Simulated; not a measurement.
**How many bands does the GW gap of SnS (rocksalt (001) film, 2 layers) need?**

How do accuracy and time trade against each other in G0W0 on SnS (rocksalt (001) film, 2 layers)?

Program: an electronic-structure code. Level of theory: G0W0 on PBEsol, plane waves, PAW; PAW set soft_1. Results are calculated unless marked as measured.

### 1. The structure

The cell holds 4 atoms: 2 Sn and 2 S. Its edges and angles: a = 4.101 Å, b = 4.101 Å, c = 28.700 Å, α = 90.0°, β = 90.0°, γ = 90.0°. It derives from SnS. Vacuum lies along c.

The structure was relaxed with PBEsol (ions only). The runs that relaxed it are not among those shown. The Coulomb interaction is cut off across the vacuum.

### 2. 162 empty bands, screening to 28 eV

G0W0 replaces the xc potential by the self-energy, built once from these orbitals. Only a window of levels is corrected, while the sums run over the empty bands that the input names. This step takes PAW set soft_1 files.

Contents of input.yaml:

```yaml
crystal:
  lattice:
    - [4.1012193309, 0.0, 0.0]
    - [0.0, 4.1012193309, 0.0]
    - [0.0, 0.0, 28.7]
  atoms:
    - { symbol: Sn, position: [0.0, 0.0, 0.4521656595] }
    - { symbol: S, position: [0.5, 0.5, 0.4588981289] }
    - { symbol: Sn, position: [0.5, 0.5, 0.5478343405] }
    - { symbol: S, position: [0.0, 0.0, 0.5411018711] }
  periodic: [true, true, false]
kpoints:
  mp_grid: { grid: [4, 4, 1] }
hamiltonian:
  xc: pbesol
  pseudopotentials: { kind: paw, paw: { folder: soft_1 }, xc_functional: pbe }
scf:
  occupations: { method: fixed }
gw:
  n_empty_bands: 162
  ecut_chi: 28
  qp_bands: [v2, c2]
  qp_kpoints: band_edges
  screening: { model: contour_deformation }
```

On the command line:

```sh
$ dft run input.yaml --threads 8 --pin off --max-ram 17510MiB --backend cpu --events-out ev --progress --plain --runs-dir out
```

Numbers of over 12 decimals in the logs are rounded to 6 here.

Log:

```text
Engine: dft, aarch64-unknown-linux-gnu
Pseudopotentials: kind: paw
Pseudopotential: Sn, paw, valence charge 14, recommended cutoff 420 eV (normal), soft_1/Sn.paw
Pseudopotential: S, paw, valence charge 6, recommended cutoff 420 eV (normal), soft_1/S.paw
Functional definition: PBEsol
  exchange = pbesol_x
  correlation = pbesol_c
Crystal: 4 atoms, lattice volume = 482.734 Å³
Basis set: ecut = 420 eV, 9447 PW (Γ)
Bands: 24, of which v1, the nominal top of the filled ones, is band 20 counted from 1 (19 counted from 0)
Symmetry: 16 space group operations
Space group: P4/nmm (ITA 129), of the structure as read, at distance tolerance 7.8e-5 Å
k-points: 6 of 16
Non-local potential: Sn, projectors of the file, l = 0: 2, l = 1: 2, l = 2: 2, l = 3: 1
Non-local potential: S, projectors of the file, l = 0: 2, l = 1: 2, l = 2: 1
PAW form: soft (Blöchl's): semilocal exchange-correlation on the pseudo side does not see the compensation charge
PAW frozen core: Sn, regenerated for the run's functional, and the local potential with it (the file was generated under x = pbe(κ = 0.804, μ = 0.219515), c = pbe(β = 0.066725))
PAW frozen core: S, regenerated for the run's functional, and the local potential with it (the file was generated under x = pbe(κ = 0.804, μ = 0.219515), c = pbe(β = 0.066725))
PAW one-centre angular grid: Sn, 590 points (default); XC on 64 Gauss nodes
PAW one-centre angular grid: S, 110 points (default); XC on 64 Gauss nodes
Initial density: superposition of atomic densities (neutral atoms: chi_scale 0, normalization atom)
Initial wavefunctions: pseudopotential atomic-orbital guess
Functional: x = pbesol(κ = 0.804, μ = 0.123457), c = pbesol(β = 0.046)
SCF iter   1: F=—  HF=-13671.811488 eV  |F-HF|=—  |Δ(HF+E_count)|=         —  Δρ=1.50e-2  dr2=2.50e0  ethr=3.10e-3  ⟨swp⟩=7.5  Hψ=767  notcnv=0  defer=10
preconditioner: auto → Resta (q_TF=auto, 1.801 Å⁻¹)  ε∞=1.4  [insulator: Δε(μ)=2.025 eV  Ē_g=15.944 eV  n_scr=52 (ndim 8)  ℏωp=10.7 eV  f_vac=0.739  ε∞_Penn≈1.4  vacuum switching on, ρ_ref=1.8e-2 e/Å³]
SCF iter   2: F=—  HF=-13671.134026 eV  |F-HF|=—  |Δ(HF+E_count)|=   6.77e-1  Δρ=6.99e-3  dr2=2.48e-1  ethr=3.10e-3  ⟨swp⟩=4.5  Hψ=330  notcnv=0  defer=11
SCF iter   3: F=—  HF=-13671.092253 eV  |F-HF|=—  |Δ(HF+E_count)|=   4.18e-2  Δρ=3.00e-3  dr2=3.89e-2  ethr=6.19e-4  ⟨swp⟩=3.5  Hψ=272  notcnv=0  defer=12
SCF iter   4: F=—  HF=-13671.090750 eV  |F-HF|=—  |Δ(HF+E_count)|=   1.50e-3  Δρ=9.56e-4  dr2=8.45e-3  ethr=9.74e-5  ⟨swp⟩=4.2  Hψ=331  notcnv=0  defer=12
SCF iter   5: F=—  HF=-13671.089143 eV  |F-HF|=—  |Δ(HF+E_count)|=   1.61e-3  Δρ=2.43e-4  dr2=1.87e-4  ethr=2.11e-5  ⟨swp⟩=4.2  Hψ=340  notcnv=0  defer=12
SCF iter   6: F=—  HF=-13671.089161 eV  |F-HF|=—  |Δ(HF+E_count)|=   1.79e-5  Δρ=5.83e-5  dr2=1.60e-5  ethr=4.67e-7  ⟨swp⟩=3.7  Hψ=372  notcnv=0  defer=12
SCF iter   7: F=—  HF=-13671.089171 eV  |F-HF|=—  |Δ(HF+E_count)|=   1.07e-5  Δρ=1.71e-5  dr2=1.39e-6  ethr=4.01e-8  ⟨swp⟩=2.8  Hψ=242  notcnv=0  defer=12
SCF iter   8: F=-13671.089173 eV  HF=-13671.089173 eV  |F-HF|=2.06e-8  |Δ(HF+E_count)|=   1.25e-6  Δρ=2.27e-6  dr2=1.99e-8  ethr=2.50e-10  ⟨swp⟩=17.0  Hψ=1021  notcnv=0
SCF 1 converged in 8 iterations: F = -13671.089173 eV  dr2 = 1.99e-8
  greatest PAW one-centre occupation: 0.993 electrons in one spin orbital (limit 2), on the Sn atom at site 2 (counted from 0), in its partial waves of l = 2
NSCF: frozen V_eff on 6 k-points
G₀W₀ screening: q 1/6
[... further progress lines ...]
SCF converged after 8 iterations
Free energy (F): -13671.089173 eV
Harris-Foulkes:  -13671.089173 eV  (|F-HF|=2.06e-8)
Internal energy: -13671.089173 eV  (E = F + TS)
E sigma→0 (E₀):  -13671.089173 eV
Fermi energy:    -4.803010 eV
--- Per-component energies (eV) ---
  E_band       = -704.619707
  E_kinetic    = 542.203557
  E_local      = -50303.772897  (includes V_loc(G=0)·N_el)
  E_nonlocal   = 363.844367
  E_hartree    = 24839.508307
  E_xc         = -424.368253
  E_vxc        = -324.112769  (∫ρ·V_xc dr)
  E_paw        = -9773.432783  (= ΣΔE_a)
  E_vpaw       = -661.791298  (= ΣTr[D̂ρ^β])
  E_aug_tail   = 0.000577  (compensation charges beyond the density's cutoff)
  E_ewald      = 21084.234374
  E_core_change = 0.693578  (= ΣΔE_core)
  E_smearing   = -0.000000  (= −TS)
  E_closure    = 0.000000  (closes the sum)
  Σ components = -13671.089173   (vs F -13671.089173, Δ=0.00e0)
--- Band table (eV; the first three rows and the last of 6) ---
  k-point 0: bands = [... 16 lower, -7.9165, -6.5389, -6.5389, -4.8898, -2.9368, -0.8207 (-0.8207°), -0.6423, 0.1254]
  k-point 1: bands = [... 16 lower, -7.2050, -6.2747, -5.2164, -5.1973, -2.4961, -2.2183, -1.4923, -0.8087]
  k-point 2: bands = [... 16 lower, -6.4304, -6.4304, -4.8582, -4.8582, -2.8820, -2.8820, -2.1718, -2.1718]
  k-point 5: bands = [... 16 lower, -8.0513, -8.0513, -6.3800, -6.3800, -0.5814, -0.5814, 0.1874, 0.1874]
  ° read free of the cell's end (the report's vacuum.weakly_bound_levels)
--- G₀W₀: contour deformation, 6 samples at zero and on the imaginary axis and 1 off it, 16 q-points, 162 empty bands' worth ---
  eigenvalues of the whole cell's RPA ε∞ on this k-mesh (on a slab, of 1 + 4πα/V) = 1.1763, 3.8439, 3.8439; static W/v taken at q = 0 is 0.472056
  gw.qp_kpoints: band_edges: 4 of 6 stored k-points solved, in 1 pass; an edge of the gap read off the rows below is read off those points alone
    valence top: of the k-points left out ik 4 came nearest to being solved in a further pass, in band 19 (counted from 1, as in the quasiparticle table): it holds the edge there only if its correction is more favourable than any solved in that band by at least 1.288 eV; those differ by 0.134 eV
    conduction bottom: of the k-points left out ik 4 came nearest to being solved in a further pass, in band 22 (counted from 1, as in the quasiparticle table): it holds the edge there only if its correction is more favourable than any solved in that band by at least 1.172 eV; those differ by 0.331 eV
    ik  band        ε_KS         Σx   Σc(E_QP)       V_xc       Z   E_QP_lin       E_QP  E_QP is
     0    19     -6.5389   -17.1637     2.8021   -14.3536  0.6853    -6.5470    -6.5470  root
     0    20     -4.8898   -17.3287     2.0929   -15.3017  0.7143    -4.8241    -4.8239  root
     0    21     -2.9368    -5.3672    -2.8290    -8.7392  0.7550    -2.3824    -2.3939  root
     0    22     -0.8207    -5.2027    -3.7494    -9.5505  0.7442    -0.2043    -0.2222  root
     1    19     -5.2164   -16.3860     1.6026   -14.9089  0.7189    -5.0914    -5.0909  root
     1    20     -5.1973   -16.3309     1.9130   -14.4345  0.7133    -5.1809    -5.1808  root
     1    21     -2.4961    -5.7185    -2.9760    -9.3170  0.7492    -1.8575    -1.8737  root
     1    22     -2.2183    -8.2051    -3.0850   -12.1196  0.7369    -1.3586    -1.3889  root
     2    19     -4.8582   -14.5588     1.0004   -13.6782  0.7278    -4.7389    -4.7385  root
     2    20     -4.8582   -14.5588     1.0004   -13.6782  0.7278    -4.7389    -4.7385  root
     2    21     -2.8820    -9.5218    -2.6348   -12.9628  0.7377    -2.0501    -2.0759  root
     2    22     -2.8820    -9.5218    -2.6348   -12.9628  0.7377    -2.0501    -2.0759  root
     3    19     -5.8393   -15.6600     1.7257   -13.9991  0.7099    -5.7747    -5.7744  root
     3    20     -4.8030   -16.3745     1.6468   -14.8463  0.7205    -4.6849    -4.6844  root
     3    21     -2.7529    -7.5700    -3.0529   -11.4164  0.7436    -1.9327    -1.9593  root
     3    22     -1.8546    -9.4097    -3.0191   -13.3587  0.7276    -0.8805    -0.9247  root
```

Run time: 13 s. Hardware: 8 threads of Arm Neoverse V1, shared host; peak memory 1.7 GiB.

The column dr2 measures how far the density is from self-consistency, as an energy; F and HF (Harris–Foulkes) agree once it is small.

This step gave:

| Item | Value |
| --- | --- |
| bands summed | 182 |
| plane waves in the screening matrix | 169 |
| q-points in the mesh | 16 |
| G0W0 gap on the mesh | 2.291 eV |
| k of the valence top | 0.25, 0.25, 0 |
| k of the conduction bottom | 0, 0, 0 |
| starting gap on the mesh | 1.866 eV |
| Z at the valence top | 0.7205 |
| Z at the conduction bottom | 0.7550 |
| least direct G0W0 gap on the computed points | 2.430 eV |

The gap on the mesh goes from 1.87 eV to 2.29 eV, a correction of +0.42 eV. Between the two edge states, bare exchange in place of the xc potential would open the gap by 4.90 eV, and correlation takes back 4.48 eV.

### 3. 387 empty bands, screening to 50 eV

Another rung: the empty bands reach about as high as the screening cutoff, so the two stay in balance.

Changes to input.yaml since step 2:

```diff
@@ -18,5 +18,6 @@
   occupations: { method: fixed }
+  convergence: { dr2_threshold: 1.0e-10 }
 gw:
-  n_empty_bands: 162
-  ecut_chi: 28
+  n_empty_bands: 387
+  ecut_chi: 50.0
   qp_bands: [v2, c2]
```

Log:

```text
[...]
Crystal: 4 atoms, lattice volume = 482.734 Å³
Basis set: ecut = 420 eV, 9447 PW (Γ)
Bands: 24, of which v1, the nominal top of the filled ones, is band 20 counted from 1 (19 counted from 0)
[... 1 set-up line as in the run before ...]
[...]
k-points: 6 of 16
[...]
SCF iter   1: F=—  HF=-13671.811488 eV  |F-HF|=—  |Δ(HF+E_count)|=         —  Δρ=1.50e-2  dr2=2.50e0  ethr=3.10e-3  ⟨swp⟩=7.5  Hψ=767  notcnv=0  defer=10
[...]
SCF iter  10: F=-13671.089173 eV  HF=-13671.089173 eV  |F-HF|=5.09e-11  |Δ(HF+E_count)|=  2.13e-10  Δρ=7.96e-8  dr2=5.49e-11  ethr=1.00e-12  ⟨swp⟩=19.8  Hψ=873  notcnv=0
SCF 1 converged in 10 iterations: F = -13671.089173 eV  dr2 = 5.49e-11
[...]
NSCF: frozen V_eff on 6 k-points
G₀W₀ screening: q 1/6
[... further progress lines ...]
SCF converged after 10 iterations
Free energy (F): -13671.089173 eV
[...]
Internal energy: -13671.089173 eV  (E = F + TS)
E sigma→0 (E₀):  -13671.089173 eV
Fermi energy:    -4.802909 eV
[...]
--- Band table (eV; the first three rows and the last of 6) ---
  k-point 0: bands = [... 16 lower, -7.9164, -6.5388, -6.5388, -4.8897, -2.9366, -0.8205 (-0.8205°), -0.6423, 0.1253]
  k-point 1: bands = [... 16 lower, -7.2049, -6.2746, -5.2163, -5.1972, -2.4959, -2.2182, -1.4922, -0.8086]
  k-point 2: bands = [... 16 lower, -6.4303, -6.4303, -4.8581, -4.8581, -2.8819, -2.8819, -2.1717, -2.1717]
  k-point 5: bands = [... 16 lower, -8.0512, -8.0512, -6.3799, -6.3799, -0.5813, -0.5813, 0.1876, 0.1876]
  ° read free of the cell's end (the report's vacuum.weakly_bound_levels)
[...]
bands read: the sum over 407 bands ends inside a degenerate multiplet in 3 slots, whose members it reads at an even weight; the widest, k=2: bands 407 to 408 (counted from 1) at 1/2 each
[...]
0    19     -6.5388   -17.1637     2.5685   -14.3535  0.6800    -6.7815    -6.7804  root
     0    20     -4.8897   -17.3287     1.8234   -15.3017  0.7078    -5.0947    -5.0933  root
     0    21     -2.9366    -5.3672    -2.9816    -8.7391  0.7533    -2.5407    -2.5463  root
     0    22     -0.8205    -5.2027    -3.9081    -9.5505  0.7441    -0.3701    -0.3808  root
     1    19     -5.2163   -16.3859     1.3371   -14.9089  0.7130    -5.3569    -5.3562  root
     1    20     -5.1972   -16.3310     1.6522   -14.4345  0.7081    -5.4437    -5.4415  root
     1    21     -2.4959    -5.7185    -3.1418    -9.3169  0.7472    -2.0312    -2.0394  root
     1    22     -2.2182    -8.2051    -3.3076   -12.1196  0.7330    -1.5965    -1.6113  root
[...]
3    19     -5.8392   -15.6600     1.4480   -13.9991  0.7056    -6.0541    -6.0521  root
     3    20     -4.8029   -16.3745     1.3500   -14.8463  0.7148    -4.9821    -4.9811  root
     3    21     -2.7527    -7.5701    -3.2601   -11.4165  0.7402    -2.1532    -2.1665  root
     3    22     -1.8545    -9.4097    -3.2670   -13.3587  0.7224    -1.1466    -1.1724  root
```

Run time: 45 s. Hardware: 8 threads; peak memory 4 GiB; 5.6 min of CPU time.

This step gave:

```yaml
bands_summed: 407
plane_waves_in_the_screening_matrix: 413
q_points_in_the_mesh: 16
g0w0_gap_on_the_mesh: 2.435 eV
k_of_the_valence_top: 0.25, 0.25, 0
k_of_the_conduction_bottom: 0, 0, 0
starting_gap_on_the_mesh: 1.866 eV
z_at_the_valence_top: 0.7148
z_at_the_conduction_bottom: 0.7533
least_direct_g0w0_gap_on_the_computed_points: 2.547 eV
```

Against the run with 4×4×1 mesh, 162 empty bands, screening to 28 eV, PAW set soft_1 files, the gap moves by +0.14 eV.

### 4. Convergence and cost

Times are wall times on 8 threads of Arm Neoverse V1, shared host, good to a factor of about two.

```csv
mesh,files,frequency,bands summed,cutoff (eV),start (eV),G0W0 (eV),time,host memory (GiB)
4×4×1,PAW set soft_1,contour deformation,182,28,1.866,2.291,13 s,1.7
4×4×1,PAW set soft_1,contour deformation,407,50,1.866,2.435,45 s,4.0
```

How the two edges are built up, in eV (the quasiparticle level is the starting level plus Σx plus Σc less Vxc):

```csv
run,edge,start,Σx,Σc,Vxc,Z,QP
182 bands,valence top,-4.80,-16.37,1.65,-14.85,0.72,-4.68
182 bands,conduction bottom,-2.94,-5.37,-2.83,-8.74,0.76,-2.39
407 bands,valence top,-4.80,-16.37,1.35,-14.85,0.71,-4.98
407 bands,conduction bottom,-2.94,-5.37,-2.98,-8.74,0.75,-2.55
```

### 5. What came out

* 182 bands, 28 eV: 2.291 eV
* 407 bands, 50 eV: 2.435 eV
* estimated limit in bands and cutoff: 2.55 eV
* mesh and start: 4×4×1, PBEsol

In words: A line in one over the bands through the two rungs gives 2.55 eV, +0.12 eV from the top rung; with two points alone it is an unchecked estimate. The rungs stand 0.26 eV (182 bands) and 0.12 eV (407 bands) from it. From 182 to 407 bands the gap moves by +0.14 eV while the time grows 3.6-fold. Σc changes by −0.30 eV at the valence top and −0.15 eV at the conduction bottom, so both edges matter. The 4×4×1 mesh misses a band edge: over a band path and its finer mesh (run apart) the PBEsol gap is 1.16 eV, so the G0W0 gap over the zone may lie about 0.71 eV below its value on the mesh. In a film the band edges may be surface states, so its gap need not approach the bulk's. At these cutoffs the gaps of films stand short of the band limit, often by tenths of an eV, while the trend with thickness is less touched. The mesh in the plane is coarse for a sheet; gap and any exciton binding can still move on denser ones. The many-body steps are scalar-relativistic: spin-orbit coupling is not in them.

[Paths, hosts, dates, memory and timing lines, banners, echoed tables and standing remarks are left out of the program output.]

[Logs are printed without paths, hosts, clocks, repeated set-up lines and the standing remarks that a program may print on its own settings, such as how far it seeks lower states.]

[Runs of the session that timed out or met a known fault of the program may be left out.]

[Cells called generated may have been cut or substituted from an entry of the Crystallography Open Database or the Materials Project.]

[Hosts, paths, dates, database ids (printed as entryN), source tags and the programs' standing remarks are cut or masked in the printed files.]
